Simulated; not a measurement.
# Pd wire along [110], 14 atoms a period: bands by functional and under strain, part 2 of 4

Aim: is the Pd wire along [110], 14 atoms a period a metal or a semiconductor?

DFT PBE, plane waves, PAW; relaxation of a wire's period (the session's first sound run).

So far, absolute moment (μB): step 2 (the relaxed wire) 2.91.

## Step 3: The wire at its relaxed period

This step: DFT PBE, plane waves, PAW; bands of a perfect wire.

At the relaxed period the bands are computed along the axis; those that cross an energy going forward count the channels that a perfect wire would open there.

input.yaml reads:

```yaml
crystal:
  lattice:
    - [14.68, 0.0, 0.0]
    - [0.0, 15.158, 0.0]
    - [0.0, 0.0, 2.6934807118]
  atoms:
    - { symbol: Pd, position: [0.361359975, 0.685238085, 0.0], spin: 0.17 }
    - { symbol: Pd, position: [0.366043367, 0.500000071, 0.0], spin: 0.3 }
    - { symbol: Pd, position: [0.638640025, 0.685238085, 0.0], spin: 0.17 }
    - { symbol: Pd, position: [0.633956633, 0.500000071, 0.0], spin: 0.3 }
    - { symbol: Pd, position: [0.232675265, 0.409993571, 0.5], spin: 0.18 }
    - { symbol: Pd, position: [0.232675265, 0.590006571, 0.5], spin: 0.18 }
    - { symbol: Pd, position: [0.5, 0.231917991, 0.5], spin: 0.18 }
    - { symbol: Pd, position: [0.5, 0.409352246, 0.5], spin: 0.3 }
    - { symbol: Pd, position: [0.5, 0.590647896, 0.5], spin: 0.3 }
    - { symbol: Pd, position: [0.5, 0.768082151, 0.5], spin: 0.18 }
    - { symbol: Pd, position: [0.767324735, 0.409993571, 0.5], spin: 0.18 }
    - { symbol: Pd, position: [0.767324735, 0.590006571, 0.5], spin: 0.18 }
    - { symbol: Pd, position: [0.361359975, 0.314762057, 0.0], spin: 0.17 }
    - { symbol: Pd, position: [0.638640025, 0.314762057, 0.0], spin: 0.17 }
magnetization:
  spin_polarized: true
kpoints:
  mp_grid: { grid: [1, 1, 30] }
  band_path: { path: ["Γ", Z], npoints: 50 }
scf:
  occupations: { method: fermi_dirac, width: 0.05 }
hamiltonian:
  xc: pbe
output:
  dos: { e_range: [-5, 4] }
  write_potential: true
  write_density: true
  volumetric_format: npy
  elf: true
```

The run is started by

```
$ dft run input.yaml --threads 4 --pin off --max-ram 16384MiB --backend cpu --events-out ev --progress --plain --runs-dir out
```

Numbers of over 12 decimals in the logs are rounded to 6 here.

Output:

```text
[...]
Crystal: 14 atoms, lattice volume = 599.352 Å³
Basis set: ecut = 420 eV, 11795 PW (Γ)
Bands: 153, of which v1, the nominal top of the filled ones, is band 126 counted from 1 (125 counted from 0)
Symmetry: 8 space group operations
[...]
k-points: 16 of 30
[...]
Starting moments: Σ|m| = 2.96 μB on 14 of 14 sites
[...]
SCF iter   1: F=—  HF=-97625.052954 eV  |F-HF|=—  |Δ(HF+E_count)|=         —  Δρ=5.11e-2 (↑5.11e-2 ↓4.53e-2)  dr2=7.21e1  dr2_m=9.15e-2  M=1.683 μB ∫|m|=1.753 μB  β_m=0.30  ethr=3.10e-3  ⟨swp⟩=6.8  Hψ=17985  notcnv=0  defer=133
[...]
SCF iter   2: F=—  HF=-97614.314582 eV  |F-HF|=—  |Δ(HF+E_count)|=    1.07e1  Δρ=2.26e-2 (↑2.26e-2 ↓2.13e-2)  dr2=2.34e1  dr2_m=3.09e-2  M=1.921 μB ∫|m|=1.993 μB  β_m=0.30  ethr=3.10e-3  ⟨swp⟩=2.6  Hψ=9484  notcnv=0  defer=414
spin-set hold released at iteration 2 (site moments show no strong build): the magnetisation degrees of freedom join the quasi-Newton model from the next iteration; the mixer history was kept
SCF iter   3: F=—  HF=-97612.072053 eV  |F-HF|=—  |Δ(HF+E_count)|=    2.24e0  Δρ=1.06e-2 (↑8.78e-3 ↓1.06e-2)  dr2=7.56e0  dr2_m=1.28e-2  M=2.154 μB ∫|m|=2.216 μB  β_m=0.30  ethr=3.10e-3  ⟨swp⟩=2.0  Hψ=7836  notcnv=0  defer=429
[...]
SCF iter  20: F=-97611.820166 eV  HF=-97611.820166 eV  |F-HF|=4.71e-9  |Δ(HF+E_count)|=   4.31e-9  Δρ=5.22e-7 (↑5.22e-7 ↓2.97e-7)  dr2=7.97e-9  dr2_m=2.81e-10  M=2.646 μB ∫|m|=2.781 μB  ethr=2.12e-11  ⟨swp⟩=3.7  Hψ=10060  notcnv=0
SCF 1 converged in 20 iterations: F = -97611.820166 eV  dr2 = 7.97e-9
[...]
WARN: The output density's exchange-correlation potential varies sharply where the density is thin. Do not read a vacuum level from v_tot or v_xc, or from such a field of the output density. On a cell that repeats whose density bears no net charge and no dipole along the vacuum's axis use v_es (v_loc + v_h of the components); under efield.dipole_correction with no amplitude use v_es + v_field, which holds any externa [...]
NSCF: frozen V_eff on 51 k-points
SCF converged after 20 iterations
Magnetization: 2.6463 μB (127.3231 up, 124.6769 down)
Absolute magnetization: 2.7812 μB (∫|ρ↑−ρ↓|, with the PAW one-centre terms)
[...]
Per-site moments (μB) at R_I (Å): [(0.150656, 1.111061), (0.269848, 1.111061), (0.150656, 1.111061), (0.269848, 1.111061), (0.158992, 1.111061), (0.158992, 1.111061), (0.159168, 1.109439), (0.272688, 1.109439), (0.272688, 1.109439), (0.159168, 1.109439), (0.158992, 1.111061), (0.158992, 1.111061), (0.150656, 1.111061), (0.150656, 1.111061)]
Free energy (F): -97611.820166 eV
[...]
Internal energy: -97611.575868 eV  (E = F + TS)
E sigma→0 (E₀):  -97611.698017 eV
Entropy (-TS):   -0.244298 eV (-17.450 meV/atom)
Fermi energy:    3.559764 eV
[...]
--- Band table (eV; the first three rows and the last of 32) ---
  k-point 0 ↑: bands = [... 122 lower, 3.1772, 3.2205, 3.3825, 3.4092, 3.4602, 3.4961, 3.5177, 3.5779, ... 23 higher]
  k-point 1 ↑: bands = [... 122 lower, 3.2168, 3.2636, 3.3620, 3.3742, 3.4257, 3.4768, 3.4858, 3.5277, ... 23 higher]
  k-point 2 ↑: bands = [... 122 lower, 3.1706, 3.3051, 3.3251, 3.3505, 3.3799, 3.4360, 3.4501, 3.4663, ... 23 higher]
  k-point 15 ↓: bands = [... 122 lower, 3.8987, 3.9012, 3.9675, 3.9785, 5.9981, 6.2230, 6.5122, 6.6122, ... 23 higher]
```

Wall time 4.8 min (4 threads of Arm Neoverse V1, shared host); peak memory 4.6 GiB.

In the SCF lines HF is the Harris–Foulkes energy and dr2 the Hartree energy of the density residual, in eV; the loop may stop once dr2 is under the threshold and the program's other checks hold. Hψ counts applications of the Hamiltonian.

Numbers from this step:

| Property | Result |
| --- | --- |
| energy at zero smearing | -97611.6980 eV |
| total moment | 2.646 μB |
| absolute moment | 2.781 μB |
| band gap | 0 eV |

Spin density in the cb plane at fractional x = 0.500, with atoms of Pd within 0.2 Å of it.

Ten even steps from '0' (0.00 e/Å³) to '9' (0.21 e/Å³), each cell a mean:
```
00000000000000
00000000000000
00000000000000
00000000000000
00001133311000
00013455543100
00000123210000
00000000000000
00000134310000
00013479743100
00001257521000
00000000000000
00000011100000
00012369632100
00012369632100
00000012100000
00000000000000
00001234321000
00013445443100
00000122210000
00000000000000
00000000000000
00000000000000
00000000000000
```
Columns run along c (2.7 Å), rows up along b (15.2 Å). Atoms in or near the plane, at fractional coordinates: Pd at (0.50, 0.23), Pd at (0.50, 0.41), Pd at (0.50, 0.59), Pd at (0.50, 0.77).

Valence density in the cb plane at fractional x = 0.500, with atoms of Pd within 0.2 Å of it. It is the smooth field of the valence electrons, not physical close to the nuclei.

Ten even steps from '0' (0 e/Å³) to '9' (13 e/Å³), each cell a mean:
```
00000000000000
00000000000000
00000000000000
00000000000000
00001344431000
00014799974100
00001233321000
00000000000000
00000122210000
00013799973100
00001355531000
00000000000000
00000001000000
00013578753100
00013578753100
00000011100000
00000000000000
00002456542000
00013799973100
00000122210000
00000000000000
00000000000000
00000000000000
00000000000000
```
Columns run along c (2.7 Å), rows up along b (15.2 Å). Atoms in or near the plane, at fractional coordinates: Pd at (0.50, 0.23), Pd at (0.50, 0.41), Pd at (0.50, 0.59), Pd at (0.50, 0.77).

ELF in the cb plane at fractional x = 0.500, with atoms of Pd within 0.2 Å of it. It is the smooth field of the valence electrons, not physical close to the nuclei.

Ten even steps from '_' (0.00) to '@' (0.53), each cell a mean:
```
____________________________
____________________________
............................
::::----------------------::
----==**%%@@@@%%@@@@%%**==--
----++%%@@@@**++**@@@@%%++--
------++##%%%%%%%%%%##++----
::::::------======------::::
------==**##########**==----
----++%%@@@@##++##@@@@%%++--
----==**%%@@@@%%@@@@%%**==--
::--------==========--------
--------==++++++++++==------
----==##@@@@%%##%%@@@@##==--
----==##@@@@%%##%%@@@@##==--
::::----==++******++==----::
::::------====++====------::
----==**%%@@@@%%@@@@%%**==--
==--++%%@@@@##++##@@@@%%++--
----==++**##%%%%%%##**++==--
::::::::::::::::::::::::::::
............______..........
____________________________
____________________________
```
Columns run along c (2.7 Å), rows up along b (15.2 Å). Atoms in or near the plane, at fractional coordinates: Pd at (0.50, 0.23), Pd at (0.50, 0.41), Pd at (0.50, 0.59), Pd at (0.50, 0.77).

Between Γ and Z the bands cross the Fermi level 29 times, so a perfect wire would conduct at least 14.5 G₀, with an absolute moment of 2.78 μB a cell.

## Step 4: Levels at the same atoms, k-mesh 1×1×23

This step: DFT LDA, plane waves, PAW; bands of a perfect wire at the PBE geometry.

The atoms stay at the PBE geometry and the functional changes. At fixed atoms LDA and the gradient-corrected functionals usually give like bands; this run checks that. Against the first PBE run of this kind, the mesh along the wire has 23 points against 30.

input.yaml, as its differences from that of step 3:

```diff
@@ -23,3 +23,3 @@
 kpoints:
-  mp_grid: { grid: [1, 1, 30] }
+  mp_grid: { grid: [1, 1, 23] }
   band_path: { path: ["Γ", Z], npoints: 50 }
@@ -28,8 +28,2 @@
 hamiltonian:
-  xc: pbe
-output:
-  dos: { e_range: [-5, 4] }
-  write_potential: true
-  write_density: true
-  volumetric_format: npy
-  elf: true
+  xc: lda
```

Output:

```text
[...]
Crystal: 14 atoms, lattice volume = 599.352 Å³
Basis set: ecut = 420 eV, 11795 PW (Γ)
Bands: 153, of which v1, the nominal top of the filled ones, is band 126 counted from 1 (125 counted from 0)
Symmetry: 8 space group operations
[...]
k-points: 12 of 23
[...]
Starting moments: Σ|m| = 2.96 μB on 14 of 14 sites
[...]
SCF iter   1: F=—  HF=-95830.898118 eV  |F-HF|=—  |Δ(HF+E_count)|=         —  Δρ=5.85e-2 (↑5.85e-2 ↓5.16e-2)  dr2=9.32e1  dr2_m=1.12e-1  M=1.535 μB ∫|m|=1.597 μB  β_m=0.30  ethr=3.10e-3  ⟨swp⟩=7.2  Hψ=14257  notcnv=0  defer=95
[...]
SCF iter  24: F=-95812.607829 eV  HF=-95812.607829 eV  |F-HF|=9.60e-10  |Δ(HF+E_count)|=   2.63e-9  Δρ=2.11e-7 (↑2.05e-7 ↓2.11e-7)  dr2=1.33e-9  dr2_m=1.50e-10  M=-0.000 μB ∫|m|=0.000 μB  ethr=2.08e-12  ⟨swp⟩=4.8  Hψ=8668  notcnv=0
SCF 1 converged in 24 iterations: F = -95812.607829 eV  dr2 = 1.33e-9
[...]
WARN: the starting moments were not kept: the SCF closed with an absolute magnetisation of 4.2e-4 μB, where they sum to 2.96 μB in size (14 sites). That is at most 0.1 of that sum. Measured as dr2_m measures the in/out step, that magnetisation stands 1.0e-8 eV from none, at or under the dr2_threshold of 1.0e-7 eV: it is no larger than a step whose dr2_m would equal this threshold. The system may hold no moment; this  [...]
[...]
SCF converged after 24 iterations
Magnetization: -0.0004 μB (125.9998 up, 126.0002 down)
Absolute magnetization: 0.0004 μB (∫|ρ↑−ρ↓|, with the PAW one-centre terms)
[...]
Per-site moments (μB) at R_I (Å): [(-2.1471776678954174e-5, 1.111061), (-3.9863194779323503e-5, 1.111061), (-2.1471776678998986e-5, 1.111061), (-3.986319477911133e-5, 1.111061), (-2.7999827782495165e-5, 1.111061), (-2.799982778266679e-5, 1.111061), (-2.5941795186109526e-5, 1.109439), (-3.927308381071425e-5, 1.109439), (-3.927308381095438e-5, 1.109439), (-2.5941795186100426e-5, 1.109439), (-2.7999827782453536e-5, 1.111061), (-2.7999827782697315e-5, 1.111061), (-2.1471776678846943e-5, 1.111061), (-2.1471776678777e-5, 1.111061)]
Free energy (F): -95812.607829 eV
[...]
Internal energy: -95812.320975 eV  (E = F + TS)
E sigma→0 (E₀):  -95812.464402 eV
Entropy (-TS):   -0.286855 eV (-20.490 meV/atom)
Fermi energy:    3.167121 eV
[...]
--- Band table (eV; the first three rows and the last of 24) ---
  k-point 0 ↑: bands = [... 122 lower, 2.8705, 2.9135, 3.0923, 3.1056, 3.1803, 3.2154, 3.2220, 3.2349, ... 23 higher]
  k-point 1 ↑: bands = [... 122 lower, 2.8861, 2.9746, 3.0448, 3.0564, 3.1210, 3.1817, 3.1909, 3.2006, ... 23 higher]
  k-point 2 ↑: bands = [... 122 lower, 2.8513, 2.9633, 3.0138, 3.0205, 3.0549, 3.0751, 3.1424, 3.1702, ... 23 higher]
  k-point 11 ↓: bands = [... 122 lower, 3.4215, 3.4406, 3.4629, 3.4926, 5.3669, 5.5063, 5.7433, 6.1025, ... 23 higher]
```

Elapsed: 4.1 min, on 4 threads; peak memory 4.6 GiB.

This step gave:

```yaml
energy_at_zero_smearing: -95812.4644 eV
```

Bands cross the Fermi level, as under PBE at the relaxed period, with no moment.

## Step 5: Levels at the same atoms, k-mesh 1×1×23 (run 2)

This step: DFT PBEsol, plane waves, PAW; bands of a perfect wire at the PBE geometry.

The atoms stay at the PBE geometry and the functional changes. At fixed atoms LDA and the gradient-corrected functionals usually give like bands; this run checks that. Against the first PBE run of this kind, the mesh along the wire has 23 points against 30.

input.yaml, as its differences from that of step 4:

```diff
@@ -28,2 +28,2 @@
 hamiltonian:
-  xc: lda
+  xc: pbesol
```

Output:

```text
[...]
Crystal: 14 atoms, lattice volume = 599.352 Å³
Basis set: ecut = 420 eV, 11795 PW (Γ)
Bands: 153, of which v1, the nominal top of the filled ones, is band 126 counted from 1 (125 counted from 0)
Symmetry: 8 space group operations
[...]
k-points: 12 of 23
[...]
Starting moments: Σ|m| = 2.96 μB on 14 of 14 sites
[...]
k-point 0 ↑: bands = [... 122 lower, 3.0690, 3.1081, 3.2792, 3.3021, 3.3581, 3.3950, 3.4145, 3.4687, ... 23 higher]
  k-point 1 ↑: bands = [... 122 lower, 3.1031, 3.1711, 3.2442, 3.2546, 3.3009, 3.3626, 3.3636, 3.3997, ... 23 higher]
  k-point 2 ↑: bands = [... 122 lower, 3.0593, 3.1535, 3.1972, 3.2176, 3.2623, 3.2790, 3.3147, 3.3606, ... 23 higher]
  k-point 11 ↓: bands = [... 122 lower, 3.7455, 3.7581, 3.8093, 3.8153, 5.6495, 5.7865, 6.0302, 6.4004, ... 23 higher]
[key lines of the parts left out:]
SCF converged after 20 iterations
Magnetization: 2.2626 μB (127.1313 up, 124.8687 down)
Free energy (F): -96682.930130 eV
Fermi energy:    3.430448 eV
```

Run time: 3.8 min. Hardware: 4 threads; peak memory 4.6 GiB.

Bands cross the Fermi level, as under PBE at the relaxed period, with an absolute moment of 2.35 μB a cell.

For the absolute moment, step 3 gave 2.78 μB; this run, with PBEsol PBE and k-mesh 1×1×23, gives 2.35 μB (-15 %).

## Step 6: Levels at the same atoms, cutoff 500 eV, k-mesh 1×1×23

This step: DFT r2SCAN, plane waves, PAW; bands of a perfect wire at the PBE geometry.

The atoms stay at the PBE geometry and the functional changes. r2SCAN also reads the kinetic-energy density; it often gives larger moments and wider gaps than PBE, at a higher cost. Against the first PBE run of this kind, the cutoff is 500 eV against 420 and the mesh along the wire has 23 points against 30.

input.yaml, as its differences from that of step 5:

```diff
@@ -28,2 +28,2 @@
 hamiltonian:
-  xc: pbesol
+  xc: r2scan
```

Output:

```text
[...]
Crystal: 14 atoms, lattice volume = 599.352 Å³
Basis set: ecut = 500 eV, 15155 PW (Γ), exchange–correlation on 432×480×80 points (64 copies of the dense FFT grid, shifted against one another)
Bands: 153, of which v1, the nominal top of the filled ones, is band 126 counted from 1 (125 counted from 0)
Symmetry: 8 space group operations
[...]
k-points: 12 of 23
[...]
k-point 0 ↑: bands = [... 122 lower, 2.9751, 3.0555, 3.1532, 3.1647, 3.2159, 3.2288, 3.2742, 3.3553, ... 23 higher]
  k-point 1 ↑: bands = [... 122 lower, 3.0324, 3.0505, 3.1192, 3.1633, 3.1962, 3.1976, 3.2336, 3.2882, ... 23 higher]
  k-point 2 ↑: bands = [... 122 lower, 2.9672, 3.0330, 3.0696, 3.1052, 3.1301, 3.1826, 3.1908, 3.2296, ... 23 higher]
  k-point 11 ↓: bands = [... 122 lower, 4.0010, 4.0266, 4.1041, 4.1737, 6.0694, 6.2053, 6.4427, 6.8418, ... 23 higher]
[key lines of the parts left out:]
SCF converged after 18 iterations
Magnetization: 5.6216 μB (128.8108 up, 123.1892 down)
Free energy (F): -97791.261198 eV
Fermi energy:    3.540799 eV
```

It took 5.9 min on 4 threads; peak memory 6.5 GiB.

Bands cross the Fermi level, as under PBE at the relaxed period, with an absolute moment of 6.13 μB a cell.

Between step 5 and this run (r2SCAN PBE and cutoff 500 eV) the value for the absolute moment moves from 2.35 μB to 6.13 μB (+160 %).

## Step 7: Another level of theory, k-mesh 1×1×23

This step: DFT PBE, plane waves, PAW; bands of a perfect wire at the PBE geometry.

The same atoms without spin show what the magnetic order does to the bands. Against the first PBE run of this kind, the mesh along the wire has 23 points against 30.

input.yaml reads:

```yaml
crystal:
  lattice:
    - [14.68, 0.0, 0.0]
    - [0.0, 15.158, 0.0]
    - [0.0, 0.0, 2.6934807118]
  atoms:
    - { symbol: Pd, position: [0.361359975, 0.685238085, 0.0] }
    - { symbol: Pd, position: [0.366043367, 0.500000071, 0.0] }
    - { symbol: Pd, position: [0.638640025, 0.685238085, 0.0] }
    - { symbol: Pd, position: [0.633956633, 0.500000071, 0.0] }
    - { symbol: Pd, position: [0.232675265, 0.409993571, 0.5] }
    - { symbol: Pd, position: [0.232675265, 0.590006571, 0.5] }
    - { symbol: Pd, position: [0.5, 0.231917991, 0.5] }
    - { symbol: Pd, position: [0.5, 0.409352246, 0.5] }
    - { symbol: Pd, position: [0.5, 0.590647896, 0.5] }
    - { symbol: Pd, position: [0.5, 0.768082151, 0.5] }
    - { symbol: Pd, position: [0.767324735, 0.409993571, 0.5] }
    - { symbol: Pd, position: [0.767324735, 0.590006571, 0.5] }
    - { symbol: Pd, position: [0.361359975, 0.314762057, 0.0] }
    - { symbol: Pd, position: [0.638640025, 0.314762057, 0.0] }
kpoints:
  mp_grid: { grid: [1, 1, 23] }
  band_path: { path: ["Γ", Z], npoints: 50 }
scf:
  occupations: { method: fermi_dirac, width: 0.05 }
hamiltonian:
  xc: pbe
```

Output:

```text
[...]
Crystal: 14 atoms, lattice volume = 599.352 Å³
Basis set: ecut = 420 eV, 11795 PW (Γ)
Bands: 152, of which v1, the nominal top of the filled ones, is band 126 counted from 1 (125 counted from 0)
Symmetry: 8 space group operations
[...]
k-points: 12 of 23
[...]
--- Band table (eV; the first three rows and the last of 12) ---
  k-point 0: bands = [... 122 lower, 3.2428, 3.3004, 3.4610, 3.4842, 3.5547, 3.6021, 3.6110, 3.6407, ... 22 higher]
  k-point 1: bands = [... 122 lower, 3.2753, 3.3584, 3.4256, 3.4326, 3.4972, 3.5595, 3.5723, 3.5821, ... 22 higher]
  k-point 2: bands = [... 122 lower, 3.2300, 3.3342, 3.3935, 3.4036, 3.4430, 3.4609, 3.5255, 3.5511, ... 22 higher]
  k-point 11: bands = [... 122 lower, 3.8078, 3.8288, 3.8545, 3.8800, 5.8090, 5.9532, 6.1926, 6.5511, ... 22 higher]
[key lines of the parts left out:]
SCF converged after 13 iterations
Free energy (F): -97611.809283 eV
Fermi energy:    3.554543 eV
```

Wall time 87 s (4 threads); peak memory 3 GiB.

Bands cross the Fermi level, as under PBE at the relaxed period.

(Continued in part 3 of 4.)

[Logs are printed without paths, hosts, clocks, repeated set-up lines and the standing remarks that a program may print on its own settings, such as how far it seeks lower states.]

[Hosts, paths, dates, database ids (printed as entryN), source tags and the programs' standing remarks are cut or masked in the printed files.]
